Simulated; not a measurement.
# Quasiparticle gap of NaScSe2 (I-III-VI2 or I-V-VI2 ordering, started on the rocksalt lattice) (P4/nmm), part 2 of 3

Wanted: the gap of NaScSe2 (I-III-VI2 or I-V-VI2 ordering, started on the rocksalt lattice) (P4/nmm) with a many-body correction, and the time that it takes.

PBE, then G0W0 on it, plane waves, PAW. Known limits of the many-body steps: finite bands, screening cutoff and k mesh; no spin-orbit coupling in G0W0.

So far: The structure; Relaxation. The relaxed cell has a = 4.013, c = 11.700 Å (conventional setting).

The structure was built from a prototype and need not be the compound's stable phase.

## Step 3: Bands along the symmetry lines

Level of this step: DFT, PBE, plane waves, PAW.

Levels along a band path and on the mesh show where this functional puts the band edges.

Input file input.yaml:

```yaml
crystal:
  lattice:
    - [4.0127046193, 0.0, 0.0]
    - [0.0, 4.0127046193, 0.0]
    - [0.0, 0.0, 11.6996061728]
  atoms:
    - { symbol: Na, position: [0.5, 0.0, 0.8880275922] }
    - { symbol: Se, position: [0.5, 0.0, 0.1513099222] }
    - { symbol: Na, position: [0.0, 0.5, 0.1119724078] }
    - { symbol: Se, position: [0.0, 0.5, 0.3944215244] }
    - { symbol: Sc, position: [0.5, 0.0, 0.3611485086] }
    - { symbol: Se, position: [0.5, 0.0, 0.6055784756] }
    - { symbol: Sc, position: [0.0, 0.5, 0.6388514914] }
    - { symbol: Se, position: [0.0, 0.5, 0.8486900778] }
kpoints:
  mp_grid: { grid: [6, 6, 2] }
  band_path:
    path:
      - [[0.0, 0.0, 0.0], [0.0, 0.5, 0.0], [0.5, 0.5, 0.0], [0.0, 0.0, 0.0], [0.0, 0.0, 0.5], [0.0, 0.5, 0.5], [0.5, 0.5, 0.5], [0.0, 0.0, 0.5]]
      - [[0.0, 0.5, 0.0], [0.0, 0.5, 0.5]]
      - [[0.5, 0.5, 0.0], [0.5, 0.5, 0.5]]
    npoints: 10
hamiltonian:
  xc: pbe
scf:
  occupations: { method: fermi_dirac, width: 0.02 }
  n_extra_bands: 6
output:
  eigenvalues: true
  forces: true
  stress: true
  write_density: true
  write_potential: true
  elf: true
  volumetric_format: npy
```

Started as:

```sh
> dft run input.yaml --threads 4 --pin off --max-ram 17510MiB --backend cpu --events-out ev --progress --plain --runs-dir out
```

Numbers of over 12 decimals in the logs are rounded to 6 here.

The log of the run:

```text
[...]
Crystal: 8 atoms, lattice volume = 188.385 Å³
Basis set: ecut = 420 eV, 3687 PW (Γ), exchange–correlation on 54×54×160 points (8 copies of the dense FFT grid, shifted against one another)
Bands: 58, of which v1, the nominal top of the filled ones, is band 52 counted from 1 (51 counted from 0)
Symmetry: 16 space group operations
[...]
k-points: 20 of 72
[...]
SCF iter   1: F=—  HF=-29132.167311 eV  |F-HF|=—  |Δ(HF+E_count)|=         —  Δρ=2.47e-3  dr2=3.30e-2  ethr=1.77e-3  ⟨swp⟩=6.0  Hψ=4129  notcnv=0
[...]
SCF iter   7: F=-29132.163142 eV  HF=-29132.163142 eV  |F-HF|=6.15e-8  |Δ(HF+E_count)|=   2.50e-7  Δρ=5.88e-6  dr2=9.46e-8  ethr=9.62e-11  ⟨swp⟩=10.8  Hψ=9471  notcnv=0
SCF 1 converged in 7 iterations: F = -29132.163142 eV  dr2 = 9.46e-8
[...]
NSCF: frozen V_eff on 93 k-points
SCF converged after 7 iterations
Free energy (F): -29132.163142 eV
[...]
Internal energy: -29132.162947 eV  (E = F + TS)
E sigma→0 (E₀):  -29132.163044 eV
Entropy (-TS):   -0.000195 eV (-0.024 meV/atom)
Fermi energy:    6.909938 eV
[...]
--- Forces (eV/Å), atoms counted from 1 ---
  atom   1  Na    -0.00000000     0.00000000     0.00054801
  atom   2  Se     0.00000000     0.00000000     0.00127874
  atom   3  Na    -0.00000000     0.00000000    -0.00054801
  atom   4  Se     0.00000000     0.00000000     0.00114427
  atom   5  Sc     0.00000000    -0.00000000     0.00107315
  atom   6  Se    -0.00000000     0.00000000    -0.00114427
  atom   7  Sc     0.00000000    -0.00000000    -0.00107315
  atom   8  Se    -0.00000000     0.00000000    -0.00127874
  max |Σ_I F_I| component: 4.34e-19 eV/Å
--- Stress (GPa, compression-positive) ---
       -0.018569       0.000000      -0.000000
        0.000000      -0.018569       0.000000
       -0.000000       0.000000       0.014924
  P = ⅓ Tr σ = -0.0074 GPa (-0.074 kbar)
--- Band table (eV; the first three rows and the last of 20) ---
  k-point 0: bands = [... 48 lower, 6.4806, 6.4806, 6.7838, 6.7838, 6.9953, 7.4615, 8.3599, 8.5281, ... 2 higher]
  k-point 1: bands = [... 48 lower, 6.6271, 6.6271, 6.6372, 6.6372, 6.9958, 7.4607, 8.3599, 8.5281, ... 2 higher]
  k-point 2: bands = [... 48 lower, 6.1828, 6.5357, 6.5646, 6.7674, 7.6082, 7.9258, 8.6836, 8.8945, ... 2 higher]
  k-point 19: bands = [... 48 lower, 5.1765, 5.1765, 5.6576, 5.6576, 8.7192, 8.7192, 8.9083, 8.9083, ... 2 higher]
```

Wall time 10 s (4 threads of Arm Neoverse V1, shared host); peak memory 0.89 GiB.

This step gave:

```yaml
pressure: -0.007405 GPa
filled_bands: 52
gap: 0.2011 eV
valence_top_at: k = (0.000, 0.400, 0.000)
conduction_bottom_at: Γ
least_direct_gap: 0.2115 eV
```

Over mesh and path the gap is 0.201 eV, from k = (0.000, 0.400, 0.000) to k = Γ. The least direct gap found is 0.211 eV, at k = Γ.

The electronic bands at the labelled points (eV, zero at the top of the highest nominally filled band):

| point | band 49 | band 50 | band 51 | band 52 | band 53 | band 54 | band 55 | band 56 |
| --- | --- | --- | --- | --- | --- | --- | --- | --- |
| Γ | -0.31 | -0.31 | -0.01 | -0.01 | 0.20 | 0.67 | 1.57 | 1.73 |
| halfway | -1.02 | -0.42 | -0.20 | -0.02 | 1.29 | 1.48 | 2.03 | 2.05 |
| X | -1.32 | -1.32 | -0.02 | -0.02 | 2.31 | 2.31 | 2.38 | 2.38 |
| halfway | -1.30 | -1.30 | -0.95 | -0.95 | 1.77 | 1.77 | 2.39 | 2.39 |
| M | -1.33 | -1.33 | -1.08 | -1.08 | 1.65 | 1.65 | 2.35 | 2.35 |
| halfway | -1.06 | -0.94 | -0.78 | -0.61 | 1.68 | 2.17 | 2.17 | 2.34 |
| Γ | -0.31 | -0.31 | -0.01 | -0.01 | 0.20 | 0.67 | 1.57 | 1.73 |
| halfway | -0.27 | -0.27 | -0.06 | -0.06 | 0.20 | 0.67 | 1.57 | 1.73 |
| Z | -0.17 | -0.17 | -0.16 | -0.16 | 0.20 | 0.67 | 1.57 | 1.73 |
| halfway | -1.00 | -0.21 | -0.14 | -0.08 | 1.29 | 1.48 | 2.04 | 2.06 |
| R | -0.94 | -0.94 | -0.02 | -0.02 | 2.19 | 2.19 | 2.37 | 2.37 |
| halfway | -1.04 | -1.04 | -0.84 | -0.84 | 1.84 | 1.84 | 2.22 | 2.22 |
| A | -1.62 | -1.62 | -1.14 | -1.14 | 1.93 | 1.93 | 2.11 | 2.11 |
| halfway | -1.04 | -1.03 | -0.76 | -0.44 | 1.77 | 2.15 | 2.15 | 2.33 |
| Z | -0.17 | -0.17 | -0.16 | -0.16 | 0.20 | 0.67 | 1.57 | 1.73 |
| jump to X | -1.32 | -1.32 | -0.02 | -0.02 | 2.31 | 2.31 | 2.38 | 2.38 |
| halfway | -1.09 | -1.09 | -0.02 | -0.02 | 2.26 | 2.26 | 2.37 | 2.37 |
| R | -0.94 | -0.94 | -0.02 | -0.02 | 2.19 | 2.19 | 2.37 | 2.37 |
| jump to M | -1.33 | -1.33 | -1.08 | -1.08 | 1.65 | 1.65 | 2.35 | 2.35 |
| halfway | -1.42 | -1.42 | -1.11 | -1.11 | 1.75 | 1.75 | 2.27 | 2.27 |
| A | -1.62 | -1.62 | -1.14 | -1.14 | 1.93 | 1.93 | 2.11 | 2.11 |

ELF in the ac plane at fractional y = 0.000, with atoms of Na and Se and Sc within 0.2 Å of it. It is the smooth field of the valence electrons, not physical close to the nuclei.

Ten even steps from '_' (0.01) to '@' (0.81), each cell a mean:
```
____________......__________
________..++******==________
________--##==--****..______
________..++******==________
____________....____________
____________......__________
____..::++**######**==::____
__..++##@@@@@@@@@@@@%%##--..
..--##@@@@%%**++##@@@@@@**::
..--##@@@@##--::==%%@@@@**::
__..++%%@@@@%%%%@@@@@@##==..
____::==##@@@@@@@@%%**==..__
______..::--------::..______
________..--**##++::________
....____++%%**++##%%::____..
..______**%%++--##%%--______
________..==**##**==________
____::==++++++++++++==--..__
__..**%%@@@@@@@@@@@@@@%%==..
__::##@@@@%%++==**@@@@@@++::
__--%%@@@@%%--::++%%@@@@**::
__::##@@@@@@@@%%@@@@@@@@++..
__..==**%%@@@@@@@@@@%%**::__
______::--==========--..____
```
Columns run along a (4.0 Å), rows up along c (11.7 Å). Atoms in or near the plane, at fractional coordinates: Na at (0.50, 0.89), Se at (0.50, 0.15), Sc at (0.50, 0.36), Se at (0.50, 0.61).

Valence density in the ac plane at fractional y = 0.000, with atoms of Na and Se and Sc within 0.2 Å of it. It is the smooth field of the valence electrons, not physical close to the nuclei.

Values in e/Å³, 24 rows by 14 columns, each cell a mean:
```
 0  0  0  0  0  0  0  0  0  0  0  0  0  0
 0  0  0  0  0  1  5  6  3  1  0  0  0  0
 0  0  0  0  0  4 14 18 10  2  0  0  0  0
 0  0  0  0  0  1  4  6  3  1  0  0  0  0
 0  0  0  0  0  0  0  0  0  0  0  0  0  0
 0  0  0  0  0  0  0  0  0  0  0  0  0  0
 0  0  0  0  0  0  0  0  0  0  0  0  0  0
 0  0  0  0  0  1  1  1  1  0  0  0  0  0
 0  0  0  0  1  3 11 15  7  2  1  0  0  0
 0  0  0  0  1  4 22 32 13  3  1  0  0  0
 0  0  0  0  1  1  4  5  3  1  0  0  0  0
 0  0  0  0  0  0  0  1  0  0  0  0  0  0
 0  0  0  0  0  0  0  0  0  0  0  0  0  0
 0  0  0  0  0  1  1  2  1  0  0  0  0  0
 0  0  0  0  1  3  6  6  5  2  0  0  0  0
 0  0  0  0  1  3  6  7  5  3  0  0  0  0
 0  0  0  0  0  1  2  3  2  1  0  0  0  0
 0  0  0  0  0  0  1  1  0  0  0  0  0  0
 0  0  0  0  0  1  1  1  1  1  0  0  0  0
 0  0  0  0  1  3 13 18  8  2  1  0  0  0
 0  0  0  0  1  4 20 29 12  3  1  0  0  0
 0  0  0  0  1  1  3  4  2  1  0  0  0  0
 0  0  0  0  0  0  0  0  0  0  0  0  0  0
 0  0  0  0  0  0  0  0  0  0  0  0  0  0
```
Columns run along a (4.0 Å), rows up along c (11.7 Å). Atoms in or near the plane, at fractional coordinates: Na at (0.50, 0.89), Se at (0.50, 0.15), Sc at (0.50, 0.36), Se at (0.50, 0.61).

## Step 4: One-shot GW

G0W0 replaces the xc potential by a self-energy built once from the orbitals of the start. Levels are corrected in the window of bands that the input names, at points of the mesh.

This step: G0W0 on PBE, plane waves, PAW.

input.yaml, the sections that differ from step 3:

```yaml
kpoints:
  mp_grid: { grid: [4, 4, 2] }
scf:
  occupations: { method: fixed }
gw:
  n_empty_bands: 562
  ecut_chi: 120.0
  qp_bands: [v2, c2]
  qp_kpoints: band_edges
  screening: { model: contour_deformation }
# crystal, hamiltonian: as in step 3
# output: removed
```

The log of the run:

```text
[...]
Crystal: 8 atoms, lattice volume = 188.385 Å³
Basis set: ecut = 420 eV, 3687 PW (Γ)
Bands: 63, of which v1, the nominal top of the filled ones, is band 52 counted from 1 (51 counted from 0)
Symmetry: 16 space group operations
[...]
k-points: 12 of 32
[...]
SCF iter   1: F=—  HF=-29132.133500 eV  |F-HF|=—  |Δ(HF+E_count)|=         —  Δρ=2.62e-3  dr2=3.44e-2  ethr=1.77e-3  ⟨swp⟩=4.3  Hψ=2411  notcnv=0  defer=77
[...]
SCF iter   7: F=-29132.128579 eV  HF=-29132.128579 eV  |F-HF|=2.63e-8  |Δ(HF+E_count)|=   4.38e-7  Δρ=5.69e-6  dr2=7.73e-8  ethr=9.62e-11  ⟨swp⟩=9.2  Hψ=2915  notcnv=0
SCF 1 converged in 7 iterations: F = -29132.128579 eV  dr2 = 7.73e-8
[...]
G₀W₀ screening: q 1/12
[... further progress lines ...]
SCF converged after 7 iterations
Free energy (F): -29132.128579 eV
[...]
Internal energy: -29132.128579 eV  (E = F + TS)
E sigma→0 (E₀):  -29132.128579 eV
Fermi energy:    6.786617 eV
[...]
--- Band table (eV; the first three rows and the last of 12) ---
  k-point 0: bands = [... 48 lower, 6.4826, 6.4826, 6.7866, 6.7866, 6.9970, 7.4625, 8.3588, 8.5269, ... 7 higher]
  k-point 1: bands = [... 48 lower, 6.6300, 6.6300, 6.6393, 6.6393, 6.9975, 7.4618, 8.3589, 8.5269, ... 7 higher]
  k-point 2: bands = [... 48 lower, 5.7791, 6.3832, 6.5979, 6.7806, 8.0875, 8.2758, 8.8234, 8.8483, ... 7 higher]
  k-point 11: bands = [... 48 lower, 5.1801, 5.1801, 5.6606, 5.6606, 8.7201, 8.7201, 8.9082, 8.9082, ... 7 higher]
--- G₀W₀: contour deformation, 8 samples at zero and on the imaginary axis and 1 off it, 32 q-points, 562 empty bands' worth ---
  eigenvalues of the whole cell's RPA ε∞ on this k-mesh (on a slab, of 1 + 4πα/V) = 6.3272, 9.8199, 9.8199; static W/v taken at q = 0 is 0.106843
  gw.qp_kpoints: band_edges: 9 of 12 stored k-points solved, in 1 pass; an edge of the gap read off the rows below is read off those points alone
    valence top: of the k-points left out ik 6 came nearest to being solved in a further pass, in band 52 (counted from 1, as in the quasiparticle table): it holds the edge there only if its correction is more favourable than any solved in that band by at least 0.597 eV; those differ by 0.141 eV
    conduction bottom: of the k-points left out ik 6 came nearest to being solved in a further pass, in band 53 (counted from 1, as in the quasiparticle table): it holds the edge there only if its correction is more favourable than any solved in that band by at least 1.482 eV; those differ by 0.230 eV
    ik  band        ε_KS         Σx   Σc(E_QP)       V_xc       Z   E_QP_lin       E_QP  E_QP is
     0    51      6.7866   -16.9835     1.4219   -14.8876  0.6930     6.1765     6.1126  root
     0    52      6.7866   -16.9835     1.4219   -14.8876  0.6930     6.1765     6.1126  root
     0    53      6.9970    -7.8847    -5.3098   -13.9040  0.6948     7.6432     7.7065  root
     0    54      7.4625    -8.3173    -5.8510   -14.9818  0.6800     8.2206     8.2761  root
     1    51      6.6393   -16.7357     1.4839   -14.5708  0.6891     6.0205     5.9583  root
     1    52      6.6393   -16.7357     1.4839   -14.5708  0.6891     6.0205     5.9583  root
     1    53      6.9975    -7.8856    -5.3113   -13.9066  0.6948     7.6439     7.7072  root
     1    54      7.4618    -8.3151    -5.8484   -14.9765  0.6801     8.2193     8.2749  root
     2    51      6.5979   -16.7573     1.6031   -14.4508  0.6877     5.9551     5.8945  root
     2    52      6.7806   -16.9025     1.4844   -14.7315  0.6907     6.1565     6.0940  root
     2    53      8.0875    -8.9388    -6.0324   -15.7665  0.6681     8.8315     8.8829  root
     2    54      8.2758    -9.0363    -6.4025   -16.3032  0.6589     9.0948     9.1401  root
     3    51      6.6587   -16.8597     1.6193   -14.5303  0.6886     6.0096     5.9486  root
     3    52      6.7147   -16.7739     1.4544   -14.6426  0.6894     6.1008     6.0378  root
     3    53      8.0811    -8.9398    -6.0496   -15.7919  0.6679     8.8326     8.8836  root
     3    54      8.2793    -9.0191    -6.4083   -16.2890  0.6587     9.0956     9.1408  root
     4    51      6.7738   -16.8666     1.5246   -14.6466  0.6900     6.1402     6.0784  root
     4    52      6.7738   -16.8666     1.5246   -14.6466  0.6900     6.1402     6.0784  root
     4    53      9.1039   -10.1909    -7.0967   -18.2269  0.6277    10.0160    10.0432  root
     4    54      9.1039   -10.1909    -7.0967   -18.2269  0.6277    10.0160    10.0432  root
     5    51      6.7741   -16.8675     1.5250   -14.6470  0.6900     6.1404     6.0786  root
     5    52      6.7741   -16.8675     1.5250   -14.6470  0.6900     6.1404     6.0786  root
     5    53      8.9876   -10.1551    -6.3907   -17.4580  0.6460     9.8609     9.8998  root
     5    54      8.9876   -10.1551    -6.3907   -17.4580  0.6460     9.8609     9.8998  root
     7    51      6.0414   -16.7847     2.0675   -13.9362  0.6858     5.3122     5.2604  root
     7    52      6.3604   -16.9877     1.8209   -14.4158  0.6990     5.6700     5.6094  root
     7    53      8.5647    -9.5338    -6.4258   -16.8386  0.6522     9.4040     9.4437  root
     7    54      8.9445   -10.7283    -6.3062   -18.0231  0.6531     9.8958     9.9331  root
     9    51      5.9604   -16.9500     2.0081   -14.1659  0.6887     5.2388     5.1845  root
     9    52      5.9604   -16.9500     2.0081   -14.1659  0.6887     5.2388     5.1845  root
     9    53      8.6333    -9.8652    -5.6928   -16.3946  0.6654     9.4186     9.4699  root
     9    54      8.6333    -9.8652    -5.6928   -16.3946  0.6654     9.4186     9.4699  root
    10    51      5.7163   -17.6067     2.1135   -14.6787  0.6947     4.9576     4.9017  root
    10    52      5.7163   -17.6067     2.1135   -14.6787  0.6947     4.9576     4.9017  root
    10    53      8.4436    -9.1503    -5.1069   -14.9799  0.6807     9.1061     9.1662  root
    10    54      8.4436    -9.1503    -5.1069   -14.9799  0.6807     9.1061     9.1662  root
```

It took 15 min on 4 threads; peak memory 3 GiB.

Numbers from this step:

* bands summed: 614
* RPA ε∞ on this mesh (eigenvalues): 6.327, 9.820, 9.820
* plane waves in the screening matrix: 553
* q-points in the mesh: 32
* G0W0 gap over the corrected points: 1.594 eV
* k of the valence top: 0, 0, 0
* k of the conduction bottom: 0, 0, 0
* starting gap on the mesh: 0.2104 eV
* Z at the valence top: 0.6930
* Z at the conduction bottom: 0.6948
* least direct G0W0 gap over the corrected points: 1.594 eV

Over 9 of 12 irreducible mesh points the G0W0 gap is 1.594 eV, direct, at k = Γ. The PBE gap of this run on the mesh is 0.210 eV. The two states that bound the G0W0 gap lie that far apart at the start, so the correction of the gap is 1.594 − 0.210 = +1.384 eV. The start of this run differs from the step before in mesh (6×6×2 and 4×4×2) and occupations.

Labels follow the order of the start: v1 is the top filled band, c1 the lowest empty one; levels that stay degenerate share a row, the window can cut a multiplet, doubted levels are not marked in this list, bands outside the window were not corrected, and the list may be a part of the corrected levels. Levels before and after the correction, in eV, zero at the valence-band top of each column:

|  | conduction bottom | valence top |
| --- | --- | --- |
| Kohn-Sham | 0.21 | 0.00 |
| G0W0 | 1.59 | 0.00 |

|  | level | occupation | energy (eV) |
| --- | --- | --- | --- |
| Kohn-Sham | Γ v2-v1 | 2 | 0.000 |
| Kohn-Sham | Γ c1 | 0 | 0.210 |
| Kohn-Sham | Γ c2 | 0 | 0.676 |
| G0W0 | Γ v2-v1 | 2 | 0.000 |
| G0W0 | Γ c1 | 0 | 1.594 |
| G0W0 | Γ c2 | 0 | 2.163 |

The parts of the quasiparticle energy for the two states that bound the G0W0 gap, in eV on the run's own scale (QP = start + Σx + Σc − Vxc, with Σc at the quasiparticle energy):

| edge | k | band | start | Σx | Σc | Vxc | Z | QP |
| --- | --- | --- | --- | --- | --- | --- | --- | --- |
| valence top | Γ | 51 | 6.787 | −16.983 | 1.422 | −14.888 | 0.693 | 6.113 |
| conduction bottom | Γ | 53 | 6.997 | −7.885 | −5.310 | −13.904 | 0.695 | 7.707 |

[end of part 2 of 3]

[Paths, hosts, dates, memory and timing lines, banners, echoed tables and standing remarks are left out of the program output.]

[Logs are printed without paths, hosts, clocks, repeated set-up lines and the standing remarks that a program may print on its own settings, such as how far it seeks lower states.]

[Runs of the session that timed out or met a known fault of the program may be left out.]

[Cells called generated may have been cut or substituted from an entry of the Crystallography Open Database or the Materials Project.]

[Hosts, paths, dates, database ids (printed as entryN), source tags and the programs' standing remarks are cut or masked in the printed files.]

[Where an RPA ε∞ is given, it is that of the G0W0 mesh and is not shown converged in it. Names of k-points follow the symmetry that the program found, which can be lower than the space group named. Band edges on a path are those of the sampled points; other points can move an edge, and change direct to indirect where valleys lie close.]

[Hybrid gaps are those of their k-mesh and are not shown converged in it.]
